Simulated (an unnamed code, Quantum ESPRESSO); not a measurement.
# NaV (Pm-3m): from the cell to the phonon bands, part 3 of 3

How does NaV (Pm-3m) vibrate, and is this structure a minimum?

Quantum ESPRESSO 7.5; DFT LDA, scalar-relativistic, plane waves, GBRV ultrasoft pseudopotentials.

So far, lowest frequency on the path (cm⁻¹): step 7 (dispersion) -147. The relaxed cell has a = 3.259 Å (conventional setting).

The structure was built from a prototype and need not be the compound's stable phase.

## 10. Sum rules set otherwise: a sum rule for molecules or wires on a crystal

This rule also removes rotations, which suits wires and not a crystal; it is tried to see the harm.

File dynmat.in:

```
&INPUT
  fildyn = 'x.dyn1'
  asr    = 'one-dim'
  fileig = 'dynmat.eig'
/
```

Started as:

```console
dynmat.x -in dynmat.in > dynmat.out
```

Numbers of over 12 decimals in the logs are rounded to 6 here.

Output:

```text
[banner, memory and clock lines left out]
Program DYNMAT v.7.5

     Reading Dynamical Matrix from file x.dyn1
     ...Force constants read
     ...epsilon and Z* not read (not found on file)
asr rotation axis in 1D system=    3
     Acoustic Sum Rule: || Z*(ASR) - Z*(orig)|| =    0.000000E+00
     Acoustic Sum Rule: ||dyn(ASR) - dyn(orig)||=    1.780274E-01
     A direction for q was not specified:TO-LO splitting will be absent

     Polarizability (A^3 units)
     multiply by 1.000000 for Clausius-Mossotti correction
         0.000000    0.000000    0.000000
         0.000000    0.000000    0.000000
         0.000000    0.000000    0.000000

     IR activities are in (D/A)^2/amu units

# mode   [cm-1]    [THz]      IR
    1     -0.00   -0.0000    0.0000
    2      0.00    0.0000    0.0000
    3      0.00    0.0000    0.0000
    4      0.00    0.0000    0.0000
    5    272.48    8.1686    0.0000
    6    272.48    8.1686    0.0000
```

The program raised no error, yet the settings are not those of a careful run.

The fault: a sum rule for molecules or wires on a crystal; 1 optical mode is projected out to zero frequency, as if it were a rotation.

For a crystal the rule has to be 'simple' or 'crystal'.

Zone-centre frequencies as printed; negative means imaginary. Modes:

| mode | frequency (cm⁻¹) |
| --- | --- |
| 1 | 0 |
| 2 | 0 |
| 3 | 0 |
| 4 | 0 |
| 5 | 272.5 |
| 6 | 272.5 |

## 11. Sum rules set otherwise (asr no)

Without the rule the raw error of the acoustic modes shows.

File dynmat.in:

```
&INPUT
  fildyn = 'x.dyn1'
  asr    = 'no'
  fileig = 'dynmat.eig'
/
```

Started as:

```console
dynmat.x -in dynmat.in > dynmat.out
```

Output:

```text
[banner, memory and clock lines left out]
Program DYNMAT v.7.5

     Reading Dynamical Matrix from file x.dyn1
     ...Force constants read
     ...epsilon and Z* not read (not found on file)
     A direction for q was not specified:TO-LO splitting will be absent

     Polarizability (A^3 units)
     multiply by 1.000000 for Clausius-Mossotti correction
         0.000000    0.000000    0.000000
         0.000000    0.000000    0.000000
         0.000000    0.000000    0.000000

     IR activities are in (D/A)^2/amu units

# mode   [cm-1]    [THz]      IR
    1    -10.78   -0.3232    0.0000
    2    -10.78   -0.3232    0.0000
    3    -10.78   -0.3232    0.0000
    4    272.52    8.1698    0.0000
    5    272.52    8.1698    0.0000
    6    272.52    8.1698    0.0000
```

This step gave:

- highest optical zone-centre mode (no LO-TO term): 272.5 cm⁻¹
- lowest optical zone-centre mode: 272.5 cm⁻¹

Zone-centre frequencies as printed; negative means imaginary. Modes:

| mode | frequency (cm⁻¹) |
| --- | --- |
| 1 | -10.78 |
| 2 | -10.78 |
| 3 | -10.78 |
| 4 | 272.5 |
| 5 | 272.5 |
| 6 | 272.5 |

Against the first rule no mode moves by more than 10.8 cm⁻¹.

## 12. The dispersion under another sum rule (asr all)

The sum rule corrects the force constants themselves, so it can shift branches at any wavevector, low ones most.

File matdyn.in:

```
&INPUT
  asr              = 'all'
  flfrc            = 'x.fc'
  flfrq            = 'x.freq'
  flvec            = 'x.modes'
  q_in_band_form   = .true.
  q_in_cryst_coord = .true.
/
8
  0.0000000   0.0000000   0.0000000   8  ! GAMMA
  0.0000000   0.5000000   0.0000000   8  ! X
  0.5000000   0.5000000   0.0000000   8  ! M
  0.0000000   0.0000000   0.0000000   8  ! GAMMA
  0.5000000   0.5000000   0.5000000   8  ! R
  0.0000000   0.5000000   0.0000000   1  ! X
  0.5000000   0.5000000   0.5000000   8  ! R
  0.5000000   0.5000000   0.0000000   1  ! M
```

Started as:

```console
matdyn.x -in matdyn.in > matdyn.out
```

Output:

```text
[banner, memory and clock lines left out]
Program MATDYN v.7.5

 mass for atomic type   1 not given; uses mass from file x.fc
 mass for atomic type   2 not given; uses mass from file x.fc
 Norm of the difference between old and new effective charges:    0.000000

 Huang before:    1   1   1   2,   residual stress:   0.000000
 Huang before:    1   1   1   3,   residual stress:   0.000000
 Huang before:    1   1   2   2,   residual stress:   1e-16
 Huang before:    1   1   2   3,   residual stress:   0.000000
 Huang before:    1   1   3   3,   residual stress:   1e-16
 Huang before:    1   2   1   3,   residual stress:   0.000000
 Huang before:    1   2   2   2,   residual stress:   0.000000
 Huang before:    1   2   2   3,   residual stress:   0.000000
 Huang before:    1   2   3   3,   residual stress:   0.000000
 Huang before:    1   3   2   2,   residual stress:   0.000000
 Huang before:    1   3   2   3,   residual stress:   0.000000
 Huang before:    1   3   3   3,   residual stress:   0.000000
 Huang before:    2   2   2   3,   residual stress:   0.000000
 Huang before:    2   2   3   3,   residual stress:   1e-16
 Huang before:    2   3   3   3,   residual stress:   0.000000

 Norm of the difference between old and new force-constants:   8.11706e-05

     Message from routine matdyn:
     Z* not found in file x.fc, TO-LO splitting at q=0 will be absent!
     Message from routine matdyn:
     Z* not found in file x.fc, TO-LO splitting at q=0 will be absent!

Note: The following floating-point exceptions are signalling: IEEE_UNDERFLOW_FLAG

   You are using asr="all", please consider citing C. Lin, S. Ponc\'e and N. Marzari, npj Comput Mater 8, 236 (2022).
```

At the labelled points the branches move by no more than 0.1 cm⁻¹.

## 13. A second program

The same cell goes through another code, with its own cutoff. The potentials differ. Its k mesh is centred on Γ.

This step: DFT LDA, scalar-relativistic, plane waves, PseudoDojo norm-conserving pseudopotentials (unnamed code).

File input.yaml:

```yaml
crystal:
  lattice:
    - [3.2590233465, 0.0, 0.0]
    - [0.0, 3.2590233465, 0.0]
    - [0.0, 0.0, 3.2590233465]
  atoms:
    - { symbol: Na, position: [0.0, 0.0, 0.0] }
    - { symbol: V, position: [0.5, 0.5, 0.5] }
kpoints:
  mp_grid: { grid: [8, 8, 8] }
hamiltonian:
  xc: lda
  pseudopotentials: { kind: nc, accuracy: standard }
scf:
  occupations: { method: cold, width: 0.27211 }
output:
  eigenvalues: true
phonons:
  method: dfpt
  qmesh: [4, 4, 4]
  temperatures: { t_max: 1000, t_step: 50 }
  qpath:
    path:
      - [[0.0, 0.0, 0.0], [0.0, 0.5, 0.0], [0.5, 0.5, 0.0], [0.0, 0.0, 0.0], [0.5, 0.5, 0.5], [0.0, 0.5, 0.0]]
      - [[0.5, 0.5, 0.5], [0.5, 0.5, 0.0]]
    npoints: 12
```

Started as:

```console
dft run input.yaml --threads 4 --pin off --max-ram 8192MiB --backend cpu --events-out ev --progress --plain --runs-dir out
```

Output:

```text
Engine: dft, aarch64-unknown-linux-gnu
Pseudopotentials: kind: nc
Pseudopotential: Na, nc, valence charge 9, recommended cutoff 1197.300995 eV (normal), Na.nc.paw (PseudoDojo's, or run here from an input of PseudoDojo's; its table is named by hamiltonian.pseudopotentials.accuracy)
Pseudopotential: V, nc, valence charge 13, recommended cutoff 1142.878222 eV (normal), V.nc.paw (PseudoDojo's, or run here from an input of PseudoDojo's; its table is named by hamiltonian.pseudopotentials.accuracy)
Functional definition: SPW92
  exchange = slater_x
  correlation = pw_c
Crystal: 2 atoms, lattice volume = 34.615 Å³
Basis set: ecut = 1197.300995 eV, 3239 PW (Γ), exchange–correlation on 80×80×80 points (8 copies of the dense FFT grid, shifted against one another)
Bands: 15, of which v1, the nominal top of the filled ones, is band 11 counted from 1 (10 counted from 0)
Symmetry: 48 space group operations
k-points: 35 of 512
Non-local potential: Na, projectors of the file, l = 0: 2, l = 1: 2
Non-local potential: V, projectors of the file, l = 0: 2, l = 1: 2, l = 2: 2
Initial density: superposition of atomic densities (chi_scale 0.1, normalization cell, long waves kept (reshape's long-wave potential 0.00 eV rms))
Initial wavefunctions: pseudopotential atomic-orbital guess
Functional: x = slater, c = lda
SCF iter   1: F=—  HF=-3245.148235 eV  |F-HF|=—  |Δ(HF+E_count)|=         —  Δρ=7.93e-2  dr2=1.49e0  ethr=3.10e-3  ⟨swp⟩=5.0  Hψ=2408  notcnv=0
preconditioner: auto → none  [metal: Δε(μ)=0.047 eV  Ē_g=2.879 eV  σ=0.272 eV  W_gap=0.11  n_scr=6 (ndim 8)  ℏωp=15.5 eV  f_vac=0.000  D(μ)=2.18/eV (n_scr^D=26)  sad-step TF]
SCF iter   2: F=—  HF=-3244.871024 eV  |F-HF|=—  |Δ(HF+E_count)|=   2.77e-1  S|Δr|=    0.00e0  Δρ=3.06e-2  dr2=9.14e-2  ethr=3.10e-3  ⟨swp⟩=5.4  Hψ=4686  notcnv=0
automatic band count: the SCF goes on with 19 bands, as 15 were too few: they end inside the smearing window of the response
SCF iter   3: F=—  HF=-3244.857721 eV  |F-HF|=—  |Δ(HF+E_count)|=   1.33e-2  S|Δr|=    0.00e0  Δρ=1.41e-2  dr2=2.43e-2  ethr=4.15e-4  ⟨swp⟩=1.8  Hψ=1054  notcnv=0
SCF iter   4: F=—  HF=-3244.855362 eV  |F-HF|=—  |Δ(HF+E_count)|=   2.36e-3  S|Δr|=    0.00e0  Δρ=5.76e-3  dr2=3.69e-3  ethr=1.11e-4  ⟨swp⟩=1.5  Hψ=644  notcnv=0
SCF iter   5: F=—  HF=-3244.854690 eV  |F-HF|=—  |Δ(HF+E_count)|=   6.72e-4  S|Δr|=    0.00e0  Δρ=1.13e-3  dr2=1.45e-4  ethr=1.68e-5  ⟨swp⟩=2.2  Hψ=819  notcnv=0
SCF iter   6: F=—  HF=-3244.854684 eV  |F-HF|=—  |Δ(HF+E_count)|=   5.54e-6  S|Δr|=    0.00e0  Δρ=2.12e-4  dr2=4.52e-6  ethr=6.59e-7  ⟨swp⟩=2.1  Hψ=967  notcnv=0
SCF iter   7: F=—  HF=-3244.854676 eV  |F-HF|=—  |Δ(HF+E_count)|=   7.63e-6  S|Δr|=    0.00e0  Δρ=2.27e-5  dr2=4.43e-8  ethr=2.05e-8  ⟨swp⟩=2.2  Hψ=1031  notcnv=0
SCF iter   8: F=—  HF=-3244.854678 eV  |F-HF|=—  |Δ(HF+E_count)|=   1.39e-6  S|Δr|=    0.00e0  Δρ=3.05e-6  dr2=8.23e-10  ethr=2.01e-10  ⟨swp⟩=3.4  Hψ=1036  notcnv=0
SCF iter   9: F=—  HF=-3244.854678 eV  |F-HF|=—  |Δ(HF+E_count)|=  8.73e-11  S|Δr|=    0.00e0  Δρ=4.20e-7  dr2=2.03e-11  ethr=3.74e-12  ⟨swp⟩=2.9  Hψ=1121  notcnv=0
SCF iter  10: F=-3244.854678 eV  HF=-3244.854678 eV  |F-HF|=9.09e-13  |Δ(HF+E_count)|=  1.89e-10  S|Δr|=    0.00e0  Δρ=6.08e-8  dr2=4.65e-13  ethr=1.00e-12  ⟨swp⟩=12.6  Hψ=3886  notcnv=0
SCF 1 converged in 10 iterations: F = -3244.854678 eV  dr2 = 4.65e-13
Initial density: read from a saved state, or passed on in memory by an earlier SCF of this step, an earlier step, the calling program or the single point that the run made first
iter 1 solved again at ethr=2.62e-8 eV; its pass at ethr=3.10e-3 eV (dr2=5.77e-6 eV) is discarded
SCF iter   1: F=—  HF=-3244.854681 eV  |F-HF|=—  |Δ(HF+E_count)|=         —  Δρ=4.04e-7  dr2=8.33e-12  ethr=2.62e-8  ⟨swp⟩=6.1  Hψ=5004  notcnv=0
eigensolver tolerance schedule: the retry pair's looser diagonalisation over-reported the residual by 692964.31 of it (diagonalisation noise at an unbounded share of the residual, at the tolerance the schedule requests for it); recorded, not acted on — ethr = c·dr2/N_el stays at c = 1.0e-1
preconditioner: auto → none  [metal: Δε(μ)=0.169 eV  Ē_g=2.650 eV  σ=0.272 eV  W_gap=0.45  n_scr=6 (ndim 8)  ℏωp=15.5 eV  f_vac=0.000  D(μ)=2.67/eV (n_scr^D=26)]
SCF iter   2: F=—  HF=-3244.854678 eV  |F-HF|=—  |Δ(HF+E_count)|=   2.95e-6  S|Δr|=    0.00e0  Δρ=2.32e-7  dr2=4.54e-12  ethr=1.00e-12  ⟨swp⟩=8.2  Hψ=2816  notcnv=0
SCF iter   3: F=-3244.854678 eV  HF=-3244.854678 eV  |F-HF|=2.27e-12  |Δ(HF+E_count)|=  1.36e-12  S|Δr|=    0.00e0  Δρ=1.47e-7  dr2=1.02e-12  ethr=1.00e-12  ⟨swp⟩=1.9  Hψ=1382  notcnv=0
SCF 2 converged in 3 iterations: F = -3244.854678 eV  dr2 = 1.02e-12
phonons: the bands overlap, so this run is a metal and interpolates without the dipole-dipole term. If the crystal is really an insulator or semiconductor, its LO-TO splitting is missing
NSCF: frozen V_eff on 35 k-points
NSCF: frozen V_eff on 75 k-points
DFPT response loops at q = (0, 0, 0) (fractional): preconditioner auto → Kerker (q_TF=auto, 2.530 Å⁻¹) (partly filled bands, converged f_vac=0.000); β = 1.00, the filter's whole step (`scf.mixing.beta` (0.50) is not read by the response loops under this deck's `scf.mixing.preconditioner`; to damp them name `kerker` or `kerker_dos`, under which they read `scf.mixing.beta`, and type it under 1.00, their step now; both keys bind the ground state too); Broyden in place of MSR1
NSCF: frozen V_eff on 400 k-points
DFPT response loops at q = (0, 0, 0.25) (fractional): mixed as the last ones told, above
NSCF: frozen V_eff on 250 k-points
DFPT response loops at q = (0, 0, -0.5) (fractional): mixed as the last ones told, above
NSCF: frozen V_eff on 640 k-points
DFPT response loops at q = (0, 0.25, 0.25) (fractional): mixed as the last ones told, above
NSCF: frozen V_eff on 400 k-points
DFPT response loops at q = (0, 0.25, -0.5) (fractional): mixed as the last ones told, above
NSCF: frozen V_eff on 250 k-points
DFPT response loops at q = (0, -0.5, -0.5) (fractional): mixed as the last ones told, above
NSCF: frozen V_eff on 576 k-points
DFPT response loops at q = (0.25, 0.25, 0.25) (fractional): mixed as the last ones told, above
NSCF: frozen V_eff on 640 k-points
DFPT response loops at q = (0.25, 0.25, -0.5) (fractional): mixed as the last ones told, above
NSCF: frozen V_eff on 400 k-points
DFPT response loops at q = (0.25, -0.5, -0.5) (fractional): mixed as the last ones told, above
NSCF: frozen V_eff on 150 k-points
DFPT response loops at q = (-0.5, -0.5, -0.5) (fractional): mixed as the last ones told, above
SCF converged after 10 iterations
Stability not checked: this state was not tested for a lower state beside it, because cold or Methfessel-Paxton smearing, or corrected tetrahedra, fill the levels in a way that the test cannot read (fill_not_monotonic; see scf.lower_state_search)
Free energy (F): -3244.854678 eV
Harris-Foulkes:  -3244.854678 eV  (|F-HF|=9.09e-13)
Internal energy: -3244.857263 eV  (E = F + TS)
E sigma→0 (E₀):  -3244.855540 eV
Entropy (-TS):   0.002586 eV (1.293 meV/atom)
Fermi energy:    8.778627 eV
--- Per-component energies (eV) ---
  E_band       = -408.952066
  E_kinetic    = 1591.716997
  E_local      = -2881.633804  (includes V_loc(G=0)·N_el)
  E_nonlocal   = -400.424146
  E_hartree    = 915.976705
  E_xc         = -488.893775
  E_vxc        = -550.564549  (∫ρ·V_xc dr)
  E_ewald      = -1981.599240
  E_smearing   = 0.002586  (= −TS)
  E_closure    = 0.000000  (closes the sum)
  Σ components = -3244.854678   (vs F -3244.854678, Δ=0.00e0)
--- Band table (eV; the first three rows and the last of 35) ---
  k-point 0: bands = [... 7 lower, -14.4117, 3.4696, 7.7525, 7.7525, 9.7775, 9.7775, 9.7775, 17.3665, ... 4 higher]
  k-point 1: bands = [... 7 lower, -14.4110, 3.7167, 7.8084, 7.8265, 9.6709, 9.6709, 9.7898, 15.5869, ... 4 higher]
  k-point 2: bands = [... 7 lower, -14.4093, 4.4219, 7.9484, 7.9616, 9.4313, 9.4313, 9.8195, 13.3486, ... 4 higher]
  k-point 34: bands = [... 7 lower, -14.4884, 7.8354, 7.8354, 7.8354, 10.4437, 10.4437, 12.6871, 12.6871, ... 4 higher]
--- Phonons (Γ-DFPT): 2 representative perturbations + reference (Σ response iterations 5) ---
  ASR residual: 9.093e-5 → 0.000e0 eV/Å²; symmetrization residual: 3.664e-6 eV/Å²
  ASR residual per site (eV/Å²): 2.46e-5 9.09e-5
  Γ frequencies (cm⁻¹): 0.00 0.00 0.00 271.90 271.90 271.90
--- Phonons (arbitrary-q DFPT): 10 irreducible q on the 4×4×4 mesh ---
  q = [0.0000, 0.0000, 0.0000] (star 1, of the zone-centre solve; hermiticity 1.70e-6, symmetrization 4.95e-15): -0.00 -0.00 0.00 271.90 271.90 271.90
  q = [0.0000, 0.0000, 0.2500] (star 6, 4 solved perturbations in 640 linear systems a pass and spin channel, the states on 200 of 512 k-point pairs; hermiticity 2.01e-7, symmetrization 1.46e-12, the responses' own estimated error 4.1e-5 eV/Å²): 16.16 93.40 93.40 251.96 251.96 260.48
  q = [0.0000, 0.0000, -0.5000] (star 3, 4 solved perturbations in 400 linear systems a pass and spin channel, the states on 125 of 512 k-point pairs; hermiticity 3.20e-12, symmetrization 1.60e-12, the responses' own estimated error 4.0e-5 eV/Å²): -100.34 148.56 148.56 218.42 218.42 259.77
  q = [0.0000, 0.2500, 0.2500] (star 12, 4 solved perturbations in 1000 linear systems a pass and spin channel, the states on 320 of 512 k-point pairs; hermiticity 3.39e-7, symmetrization 7.37e-13, the responses' own estimated error 4.0e-5 eV/Å²): -89.85 95.40 114.81 237.17 241.01 282.54
  q = [0.0000, 0.2500, -0.5000] (star 12, 6 solved perturbations on 200 of 512 k-point pairs; hermiticity 3.21e-7, symmetrization 1.47e-11, the responses' own estimated error 3.9e-5 eV/Å²): -137.49 12.68 139.34 216.67 256.23 283.39
  q = [0.0000, -0.5000, -0.5000] (star 3, 4 solved perturbations in 400 linear systems a pass and spin channel, the states on 125 of 512 k-point pairs; hermiticity 5.60e-7, symmetrization 5.11e-13, the responses' own estimated error 3.8e-5 eV/Å²): -147.32 -147.32 130.42 215.02 284.07 284.07
  q = [0.2500, 0.2500, 0.2500] (star 8, 2 solved perturbations on 288 of 512 k-point pairs; hermiticity 6.10e-8, symmetrization 1.25e-12, the responses' own estimated error 4.2e-5 eV/Å²): 48.67 56.24 56.24 250.15 266.05 266.05
  q = [0.2500, 0.2500, -0.5000] (star 12, 4 solved perturbations in 1000 linear systems a pass and spin channel, the states on 320 of 512 k-point pairs; hermiticity 2.49e-7, symmetrization 9.51e-13, the responses' own estimated error 3.9e-5 eV/Å²): -138.33 -18.08 137.30 238.69 255.56 281.99
  q = [0.2500, -0.5000, -0.5000] (star 6, 4 solved perturbations in 640 linear systems a pass and spin channel, the states on 200 of 512 k-point pairs; hermiticity 2.99e-7, symmetrization 4.90e-13, the responses' own estimated error 3.5e-5 eV/Å²): -121.36 -121.36 134.62 237.09 272.41 272.41
  q = [-0.5000, -0.5000, -0.5000] (star 1, 2 solved perturbations on 75 of 512 k-point pairs; hermiticity 4.66e-13, symmetrization 2.61e-12, the responses' own estimated error 2.4e-5 eV/Å²): -55.80 -55.80 -55.80 257.07 257.07 257.07
  sum rule: each row above includes the acoustic sum rule's correction from the zone centre's row sums; it moved no ω² by more than (0.70 cm⁻¹)²
  mesh force constants: q→R imaginary residual 3.58e-18; ASR residual 9.093e-5 → 0.000e0 eV/Å²; symmetrization residual 6.217e-15 eV/Å²
  interpolated dispersion: 74 rows × 6 modes
  density of states and harmonic sums: on the 20×20×20 q-mesh, interpolated from the force constants of a 4×4×4 supercell (no non-analytic term)
  largest difference from the sums on the solved wave vectors: F 8.62e-2 eV, S 1.07e-4 and C_V 2.42e-5 eV/K
  zero-point energy: 0.057922 eV/cell   skipped modes (ω ≤ 0): 404, of them read as no rigid motion or as one in doubt: 401 (1.417e0 modes/cell left out, lowest -147.32 cm⁻¹)   left out of the sums: 2.36e-1 of the cell's modes: C_V's classical limit lies that fraction below 3 k_B per atom; for a crystal, a wire or a layer, F and S can be off by more, and a phonons.interpolated_qmesh denser along its periods is the remedy for the sampling
```

Wall time 3.8 min (4 threads); peak memory 1.8 GiB; 15 min of CPU time.

Read from the output:

- sum-rule residual before enforcement: 9.09e-5 eV/Å²
- lowest frequency on the path: -147.3 cm⁻¹
- share of modes beyond 3i cm⁻¹ on the dense interpolated mesh: 0.2387
- highest optical zone-centre mode (no LO-TO term): 271.9 cm⁻¹
- lowest optical zone-centre mode: 271.9 cm⁻¹
- lowest mode on the q mesh (acoustic ones at the zone centre apart): -147.3 cm⁻¹

## 14. The two compared: QE GBRV and the unnamed code, PseudoDojo

Numbers from this step:

- root-mean-square difference: 1.51 cm⁻¹
- largest difference: 5.69 cm⁻¹
- root-mean-square difference on the path: 1.6 cm⁻¹
- largest difference on the path: 10.3 cm⁻¹

The 12 of 60 modes that differ most. Frequencies side by side:

| q (reciprocal lattice) | mode | QE GBRV (cm⁻¹) | unnamed code, PseudoDojo (cm⁻¹) |
| --- | --- | --- | --- |
| 0 0 0 | 1 | -10.78 | 0 |
| 0 0 0 | 2 | -10.78 | 0 |
| 0 0 0 | 3 | -10.78 | 0 |
| 0 0 0.25 | 1 | 18.89 | 16.16 |
| 0 0 -0.5 | 1 | -99.22 | -100.3 |
| 0 0.25 -0.5 | 2 | 14.18 | 12.68 |
| 0.25 0.25 -0.5 | 2 | -16.51 | -18.08 |
| 0.25 -0.5 -0.5 | 1 | -120.3 | -121.4 |
| 0.25 -0.5 -0.5 | 2 | -120.3 | -121.4 |
| -0.5 -0.5 -0.5 | 1 | -50.11 | -55.8 |
| -0.5 -0.5 -0.5 | 2 | -50.11 | -55.8 |
| -0.5 -0.5 -0.5 | 3 | -50.11 | -55.8 |

At the solved wavevectors the largest difference (acoustic modes at Γ apart) is 2 % of the highest mode (on the interpolated path 4 %), but 11 % of the mode at 50i cm⁻¹ on which it sits.

## 15. Results

```json
{
  "space group after relaxation": "Pm-3m",
  "volume per atom": "17.3 Å³",
  "highest optical zone-centre mode (no LO-TO term)": "272.7 cm⁻¹",
  "q mesh": "4×4×4",
  "lowest mode on the q mesh (acoustic ones at the zone centre apart)": "-147.0 cm⁻¹",
  "imaginary modes on the q mesh": "yes",
  "largest difference from the unnamed code, PseudoDojo": "5.69 cm⁻¹"
}
```

**Reading.** NaV (Pm-3m) is unstable: a mode solved on the 4×4×4 mesh is imaginary, 147i cm⁻¹; its spectrum reaches 286 cm⁻¹. At the LDA level the optical modes of NaV (Pm-3m) at the zone centre lie at 273 cm⁻¹. The most unstable solved mode lies at q = (0, -0.5, -0.5), on the zone boundary, so the distortion that it points to doubles the cell. QE GBRV and the unnamed code, PseudoDojo differ by 1.5 cm⁻¹ in the root mean square and by 5.7 cm⁻¹ at most, 2.0 % of the highest mode compared (acoustic modes at Γ left out; ph.x's values are those before the sum rule); the two use different potentials, and the cell was not relaxed for the second set. Their interpolated bands part by up to 10 cm⁻¹. These are harmonic frequencies at zero temperature: anharmonic shifts and linewidths and thermal expansion are left out. In a metal the frequencies hang on the k mesh and the smearing, most of all near Kohn anomalies. The runs are without spin polarisation, although the cell has an odd electron count or an open d or f shell, so a magnetic state was not tested. The LDA runs differ in the fit of the correlation energy, Perdew-Zunger in some and Perdew-Wang in others. The structure is a hypothetical one, built on a prototype.

[Host names and launcher messages were left out of these logs when they were recorded.]

[Logs are printed without paths, hosts, clocks, repeated set-up lines and the standing remarks that a program may print on its own settings, such as how far it seeks lower states.]

[Hosts, paths, dates, database ids (printed as entryN), source tags and the programs' standing remarks are cut or masked in the printed files.]
